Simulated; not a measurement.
# AgBr/CaSe: band offsets and transmission through a thin layer, part 4 of 5

Aim: the band alignment of AgBr/CaSe and what a thin layer of the second crystal passes. The lead is AgBr rock salt(001) and the layer set into it CaSe rock salt(001), on a common net of side 4.214 Å (+2.1 % and +0.0 % against typed lattice constants near PBE's). Layer spacings come from each crystal relaxed along the normal on that net, and the joins take the mean spacing. The first steps treat the bulk crystals alone. PBEsol has lattice constants of its own, so the true strain differs.

PBEsol DFT, plane waves, PAW files (the session's first sound run).

So far. Step 9 (T(E) of the stack, stack AgBr 6 / CaSe 5, barrier …): At the listed wavevectors the lead's channels close after -0.41 eV and open again at -0.01 eV (grid energies). At +0.19 eV, 0.2 eV over the upper of these grid energies, the mean transmission is 0.0028, and at -0.61 eV it is 2.4e-5. In the worse lead the potential repeats within 3 meV, which the program lets pass. Step 11 (Aligning the bands): The valence offset is -0.13 eV.

**13. Relaxation**

This step: PBEsol DFT, plane waves, PAW files.

The stack is relaxed at a fixed cell, since the spacings at the joins were only estimated. The total length stays as laid. The atoms in the middle of the lead are held.

The input, input.yaml:

```yaml
crystal:
  lattice:
    - [4.214, 0.0, 0.0]
    - [0.0, 4.214, 0.0]
    - [2.107, 2.107, 30.896135796]
  atoms:
    - { symbol: Br, position: [0.0, 0.0, 0.0] }
    - { symbol: Ag, position: [0.5, 0.5, 0.0] }
    - { symbol: Br, position: [0.4560534457, 0.4560534457, 0.0878931086] }
    - { symbol: Ag, position: [-0.0439465543, -0.0439465543, 0.0878931086] }
    - { symbol: Br, position: [-0.0878931086, -0.0878931086, 0.1757862171] }
    - { symbol: Ag, position: [0.4121068914, 0.4121068914, 0.1757862171] }
    - { symbol: Br, position: [0.3681603372, 0.3681603372, 0.2636793257] }
    - { symbol: Ag, position: [-0.1318396628, -0.1318396628, 0.2636793257] }
    - { symbol: Br, position: [-0.1757862171, -0.1757862171, 0.3515724342] }
    - { symbol: Ag, position: [0.3242137829, 0.3242137829, 0.3515724342] }
    - { symbol: Br, position: [0.2802672286, 0.2802672286, 0.4394655428] }
    - { symbol: Ag, position: [-0.2197327714, -0.2197327714, 0.4394655428] }
    - { symbol: Se, position: [-0.265338116, -0.265338116, 0.5306762319] }
    - { symbol: Ca, position: [0.234661884, 0.234661884, 0.5306762319] }
    - { symbol: Se, position: [0.1873977492, 0.1873977492, 0.6252045017] }
    - { symbol: Ca, position: [-0.3126022508, -0.3126022508, 0.6252045017] }
    - { symbol: Se, position: [-0.3598663857, -0.3598663857, 0.7197327714] }
    - { symbol: Ca, position: [0.1401336143, 0.1401336143, 0.7197327714] }
    - { symbol: Se, position: [0.0928694794, 0.0928694794, 0.8142610411] }
    - { symbol: Ca, position: [-0.4071305206, -0.4071305206, 0.8142610411] }
    - { symbol: Se, position: [-0.4543946554, -0.4543946554, 0.9087893109] }
    - { symbol: Ca, position: [0.0456053446, 0.0456053446, 0.9087893109] }
kpoints:
  mp_grid: { grid: [6, 6, 1] }
scf:
  occupations: { method: fixed }
  max_iter: 120
hamiltonian:
  xc: pbesol
relax:
  f_tol: 0.03
  max_steps: 40
  constraints: [{ sites: [2, 3, 4, 5, 6, 7, 8, 9] }]
output:
  forces: true
```

On the command line:

```sh
dft run input.yaml --threads 8 --pin off --max-ram 20480MiB --backend cpu --events-out ev --progress --plain --runs-dir out
```

Numbers of over 12 decimals in the logs are rounded to 6 here.

Log:

```text
[...]
Crystal: 22 atoms, lattice volume = 548.647 Å³
Basis set: ecut = 420 eV, 10571 PW (Γ), exchange–correlation on 60×60×432 points (8 copies of the dense FFT grid, shifted against one another)
Bands: 172, of which v1, the nominal top of the filled ones, is band 143 counted from 1 (142 counted from 0)
Symmetry: 4 space group operations
k-points: 13 of 36
[...]
SCF iter   1: F=—  HF=-97665.505742 eV  |F-HF|=—  |Δ(HF+E_count)|=         —  Δρ=4.77e-3  dr2=1.86e-1  ethr=1.77e-3  ⟨swp⟩=5.4  Hψ=6887  notcnv=0  defer=336
[...]
SCF iter   6: F=-97665.455267 eV  HF=-97665.455266 eV  |F-HF|=5.27e-7  |Δ(HF+E_count)|=   1.20e-5  Δρ=1.87e-5  dr2=1.92e-6  ethr=7.87e-9  ⟨swp⟩=4.0  Hψ=7456  notcnv=0
SCF 1 converged in 6 iterations: F = -97665.455267 eV  dr2 = 1.92e-6
[...]
relax step   1: F+E_penalty+E_count = -97665.45526674 eV  Δ(F+E_penalty+E_count) = +0.000e0 eV  max|allowed force component| = 5.684e-1 eV/Å  Δτ_max = 0.0000 Å  (6 SCF iters, dr2 threshold 2.25e-5 eV, accepted)
[...]
SCF iter   5: F=-97665.564924 eV  HF=-97665.564924 eV  |F-HF|=1.74e-7  |Δ(HF+E_count)|=   3.67e-5  Δρ=3.97e-5  dr2=1.02e-5  ethr=7.06e-9  ⟨swp⟩=3.1  Hψ=8897  notcnv=0
SCF 2 converged in 5 iterations: F = -97665.564924 eV  dr2 = 1.02e-5
relax step   2: F+E_penalty+E_count = -97665.56492409 eV  Δ(F+E_penalty+E_count) = -1.097e-1 eV  max|allowed force component| = 2.085e-1 eV/Å  Δτ_max = 0.0932 Å  (5 SCF iters, dr2 threshold 2.02e-5 eV, accepted)
SCF iter   1: F=—  HF=-97665.605861 eV  |F-HF|=—  |Δ(HF+E_count)|=         —  Δρ=2.71e-3  dr2=6.60e-2  ethr=1.35e-4  ⟨swp⟩=6.3  Hψ=4908  notcnv=0  defer=345
[...]
SCF iter   6: F=-97665.585639 eV  HF=-97665.585639 eV  |F-HF|=1.59e-7  |Δ(HF+E_count)|=   8.90e-7  Δρ=1.04e-5  dr2=9.33e-7  ethr=9.50e-10  ⟨swp⟩=4.0  Hψ=7553  notcnv=0
SCF 3 converged in 6 iterations: F = -97665.585639 eV  dr2 = 9.33e-7
relax step   3: F+E_penalty+E_count = -97665.58563889 eV  Δ(F+E_penalty+E_count) = -2.071e-2 eV  max|allowed force component| = 8.654e-2 eV/Å  Δτ_max = 0.0756 Å  (6 SCF iters, dr2 threshold 2.72e-6 eV, accepted)
[...]
relax step   4: F+E_penalty+E_count = -97665.58817783 eV  Δ(F+E_penalty+E_count) = -2.539e-3 eV  max|allowed force component| = 1.880e-2 eV/Å  Δτ_max = 0.0162 Å  (5 SCF iters, dr2 threshold 1.01e-6 eV, accepted)
[...]
SCF iter   3: F=-97665.588178 eV  HF=-97665.588178 eV  |F-HF|=4.60e-9  |Δ(HF+E_count)|=   2.47e-8  Δρ=1.36e-6  dr2=1.32e-8  ethr=3.50e-11  ⟨swp⟩=4.0  Hψ=6937  notcnv=0
SCF 5 converged in 3 iterations: F = -97665.588178 eV  dr2 = 1.32e-8
relax step   5: F+E_penalty+E_count = -97665.58817789 eV  Δ(F+E_penalty+E_count) = -6.738e-8 eV  max|allowed force component| = 1.877e-2 eV/Å  Δτ_max = 0.0000 Å  (3 SCF iters, accepted)
SCF converged after 3 iterations
Free energy (F): -97665.588178 eV
[...]
Internal energy: -97665.588178 eV  (E = F + TS)
E sigma→0 (E₀):  -97665.588178 eV
Fermi energy:    7.648360 eV
[...]
--- Forces (eV/Å), atoms counted from 1 ---
  atom   1  Br     0.00000013     0.00000013     0.01876875
  atom   2  Ag    -0.00000166    -0.00000166     0.01430200
  atom   3  Br    -0.00000351    -0.00000351    -0.22962155
  atom   4  Ag     0.00000158     0.00000158     0.20742997
  atom   5  Br    -0.00000040    -0.00000040     0.00220508
  atom   6  Ag     0.00000463     0.00000463    -0.02056874
  atom   7  Br     0.00000040     0.00000040    -0.00220508
  atom   8  Ag    -0.00000463    -0.00000463     0.02056874
  atom   9  Br     0.00000351     0.00000351     0.22962155
  atom  10  Ag    -0.00000158    -0.00000158    -0.20742997
  atom  11  Br    -0.00000013    -0.00000013    -0.01876875
  atom  12  Ag     0.00000166     0.00000166    -0.01430200
  atom  13  Se    -0.00000021    -0.00000021     0.01584955
  atom  14  Ca    -0.00000095    -0.00000095    -0.00014603
  atom  15  Se     0.00000022     0.00000022    -0.00512064
  atom  16  Ca    -0.00000017    -0.00000017     0.00888315
  atom  17  Se    -0.00000000    -0.00000000     0.00000000
  atom  18  Ca    -0.00000000    -0.00000000     0.00000000
  atom  19  Se    -0.00000022    -0.00000022     0.00512064
  atom  20  Ca     0.00000017     0.00000017    -0.00888315
  atom  21  Se     0.00000021     0.00000021    -0.01584955
  atom  22  Ca     0.00000095     0.00000095     0.00014603
  max |Σ_I F_I| component: 1.19e-17 eV/Å
--- Relaxed structure (5 steps of the walk, 5 accepted, 0 SCFs on fresh bases) ---
  F+E_penalty+E_count = -97665.58817789 eV   max|allowed force component| = 1.877e-2 eV/Å
  atoms:
    - { symbol: Br, position: [-0.00103399, -0.00103399, 0.00206288] }
    - { symbol: Ag, position: [0.502859, 0.502859, -0.00572422] }
    - { symbol: Br, position: [0.4560534457, 0.4560534457, 0.0878931086] }
    - { symbol: Ag, position: [-0.0439465543, -0.0439465543, 0.0878931086] }
    - { symbol: Br, position: [-0.087893, -0.087893, 0.1757862171] }
    - { symbol: Ag, position: [0.412107, 0.412107, 0.1757862171] }
    - { symbol: Br, position: [0.368160, 0.368160, 0.2636793257] }
    - { symbol: Ag, position: [-0.13183966285, -0.13183966285, 0.2636793257] }
    - { symbol: Br, position: [-0.1757862171, -0.1757862171, 0.3515724342] }
    - { symbol: Ag, position: [0.3242137829, 0.3242137829, 0.3515724342] }
    - { symbol: Br, position: [0.281301, 0.281301, 0.437403] }
    - { symbol: Ag, position: [-0.222592, -0.222592, 0.445190] }
    - { symbol: Se, position: [-0.265195, -0.265195, 0.530394] }
    - { symbol: Ca, position: [0.234856, 0.234856, 0.530290] }
    - { symbol: Se, position: [0.187469, 0.187469, 0.625064] }
    - { symbol: Ca, position: [-0.312524, -0.312524, 0.625049] }
    - { symbol: Se, position: [-0.359866, -0.359866, 0.719733] }
    - { symbol: Ca, position: [0.140134, 0.140134, 0.719733] }
    - { symbol: Se, position: [0.092798, 0.092798, 0.814402] }
    - { symbol: Ca, position: [-0.407209, -0.407209, 0.814417] }
    - { symbol: Se, position: [-0.454537, -0.454537, 0.909072] }
    - { symbol: Ca, position: [0.045411, 0.045411, 0.909175] }
```

Wall time 42 s (8 threads of Arm Neoverse V2, shared host); peak memory 3.7 GiB.

The steps of the relaxation:

| step | energy less that of the first step (eV) | largest force component (eV/Å) |
| --- | --- | --- |
| 1 | 0.0000 | 0.5684 |
| 2 | -0.1097 | 0.2085 |
| 3 | -0.1304 | 0.0865 |
| 4 | -0.1329 | 0.0188 |
| 5 | -0.1329 | 0.0188 |

The atoms that moved most (Å):

| atom | dx | dy | dz | length |
| --- | --- | --- | --- | --- |
| Ag2 | 0.000 | 0.000 | -0.177 | 0.177 |
| Ag12 | 0.000 | 0.000 | 0.177 | 0.177 |
| Br11 | 0.000 | 0.000 | -0.064 | 0.064 |
| Br1 | 0.000 | 0.000 | 0.064 | 0.064 |
| Ca22 | 0.000 | 0.000 | 0.012 | 0.012 |
| Ca14 | 0.000 | 0.000 | -0.012 | 0.012 |
| Se21 | 0.000 | 0.000 | 0.009 | 0.009 |
| Se13 | 0.000 | 0.000 | -0.009 | 0.009 |

Numbers from this step:

| Property | Result |
| --- | --- |
| free energy | -97665.5882 eV |
| Fermi energy | 7.648 eV |

The largest force component on a free atom ends at 0.019 eV/Å.

**14. T(E) with relaxed joins**

This step: PBEsol DFT, plane waves, PAW files; ballistic transmission by layer matching, the first crystal as both leads.

T(E) again on the relaxed positions.

The input, input.yaml:

```yaml
crystal:
  lattice:
    - [4.214, 0.0, 0.0]
    - [0.0, 4.214, 0.0]
    - [2.107, 2.107, 30.896135796]
  atoms:
    - { symbol: Br, position: [-0.0010339942, -0.0010339942, 0.0020628832] }
    - { symbol: Ag, position: [0.5028591456, 0.5028591456, -0.0057242229] }
    - { symbol: Br, position: [0.4560534457, 0.4560534457, 0.0878931086] }
    - { symbol: Ag, position: [-0.0439465543, -0.0439465543, 0.0878931086] }
    - { symbol: Br, position: [-0.0878931086, -0.0878931086, 0.1757862171] }
    - { symbol: Ag, position: [0.4121068915, 0.4121068915, 0.1757862171] }
    - { symbol: Br, position: [0.3681603371, 0.3681603371, 0.2636793257] }
    - { symbol: Ag, position: [-0.1318396628, -0.1318396628, 0.2636793257] }
    - { symbol: Br, position: [-0.1757862171, -0.1757862171, 0.3515724342] }
    - { symbol: Ag, position: [0.3242137829, 0.3242137829, 0.3515724342] }
    - { symbol: Br, position: [0.2813012228, 0.2813012228, 0.4374026596] }
    - { symbol: Ag, position: [-0.222591917, -0.222591917, 0.4451897657] }
    - { symbol: Se, position: [-0.2651953978, -0.2651953978, 0.5303939531] }
    - { symbol: Ca, position: [0.2348563299, 0.2348563299, 0.530290108] }
    - { symbol: Se, position: [0.1874687513, 0.1874687513, 0.6250638833] }
    - { symbol: Ca, position: [-0.3125237399, -0.3125237399, 0.6250488658] }
    - { symbol: Se, position: [-0.3598663857, -0.3598663857, 0.7197327714] }
    - { symbol: Ca, position: [0.1401336143, 0.1401336143, 0.7197327714] }
    - { symbol: Se, position: [0.0927984773, 0.0927984773, 0.8144016595] }
    - { symbol: Ca, position: [-0.4072090315, -0.4072090315, 0.814416677] }
    - { symbol: Se, position: [-0.4545373736, -0.4545373736, 0.9090715897] }
    - { symbol: Ca, position: [0.0454108987, 0.0454108987, 0.9091754348] }
kpoints:
  mp_grid: { grid: [6, 6, 1] }
scf:
  occupations: { method: fermi_dirac, width: 0.02585 }
  max_iter: 120
hamiltonian:
  xc: pbesol
output:
  eigenvalues: true
  dos: null
  transmission:
    leads: [[4, 6]]
    kpoints: [[0.0, 0.0], [0.0, 0.5]]
    e_range: [-1.66, 2.14]
    de: 0.05
  write_potential: true
  write_density: true
  volumetric_format: npy
checkpoint:
  write: relaxed.run
  compress: false
  write_wavefunctions: false
```

Log:

```text
Warning: the atoms were moved onto the symmetric positions of the space group found under crystal.symmetry.tolerance 1.0e-5 (fractional; no operation is sought that the atoms, as they stand in a round, miss by more than twice it, and no atom is moved by as much as it), and the run uses the moved positions. Before a round's move an operation carried an atom to 3.53e-5 Å from where it should land, the largest such dist [...]
[...]
Crystal: 22 atoms, lattice volume = 548.647 Å³
Basis set: ecut = 420 eV, 10571 PW (Γ)
Bands: 172, of which v1, the nominal top of the filled ones, is band 143 counted from 1 (142 counted from 0)
Symmetry: 4 space group operations
k-points: 13 of 36
[...]
SCF iter   1: F=—  HF=-97665.625893 eV  |F-HF|=—  |Δ(HF+E_count)|=         —  Δρ=4.65e-3  dr2=1.31e-1  ethr=1.77e-3  ⟨swp⟩=8.8  Hψ=9993  notcnv=0  defer=77
[...]
SCF iter   8: F=-97665.588288 eV  HF=-97665.588288 eV  |F-HF|=6.00e-9  |Δ(HF+E_count)|=   1.44e-7  Δρ=1.17e-6  dr2=7.57e-9  ethr=3.50e-11  ⟨swp⟩=10.2  Hψ=8657  notcnv=0
SCF 1 converged in 8 iterations: F = -97665.588288 eV  dr2 = 7.57e-9
[...]
transmission: 17 of 100 steps passed
transmission: 30 of 100 steps passed
[...]
transmission: 100 of 100 steps passed
SCF converged after 8 iterations
Free energy (F): -97665.588288 eV
[...]
Internal energy: -97665.588288 eV  (E = F + TS)
E sigma→0 (E₀):  -97665.588288 eV
Fermi energy:    8.162846 eV
[...]
--- Band table (eV; the first three rows and the last of 13) ---
  k-point 0: bands = [... 139 lower, 6.9500, 6.9500, 7.1222, 7.1222, 8.6405, 9.1940, 9.3110, 9.4573, ... 25 higher]
  k-point 1: bands = [... 139 lower, 6.7956, 6.8594, 6.8866, 6.9998, 9.3195, 9.7501, 9.8302, 10.0360, ... 25 higher]
  k-point 2: bands = [... 139 lower, 7.0928, 7.1151, 7.3789, 7.4949, 10.5712, 10.5943, 10.9115, 11.0460, ... 25 higher]
  k-point 12: bands = [... 139 lower, 6.1600, 6.2345, 6.2352, 6.2352, 9.4865, 9.4865, 9.5200, 9.5314, ... 25 higher]
--- Transmission ---
  basis      : 149 plane waves across, 50 finite elements along
  points     : 2, as listed
[...]
channels       : 0.000000e0 a spin
[...]
slowest decay  : 0.0582 /Å at (0.0000, 0.0000)
  junction   : crystal 0 to crystal 0, 7.49 to 35.67 Å
    transmission   : 0.000000e0 a spin
[...]
```

The job ended after 22 s (8 threads; peak memory 3.6 GiB; 2.7 min of CPU time).

The run converged, but its result is set aside: the leads' potential steps by 132 meV from one period to the next, far too much for a lead.

[end of part 4 of 5]

[Logs are printed without paths, hosts, clocks, repeated set-up lines and the standing remarks that a program may print on its own settings, such as how far it seeks lower states.]

[Hosts, paths, dates, database ids (printed as entryN), source tags and the programs' standing remarks are cut or masked in the printed files.]
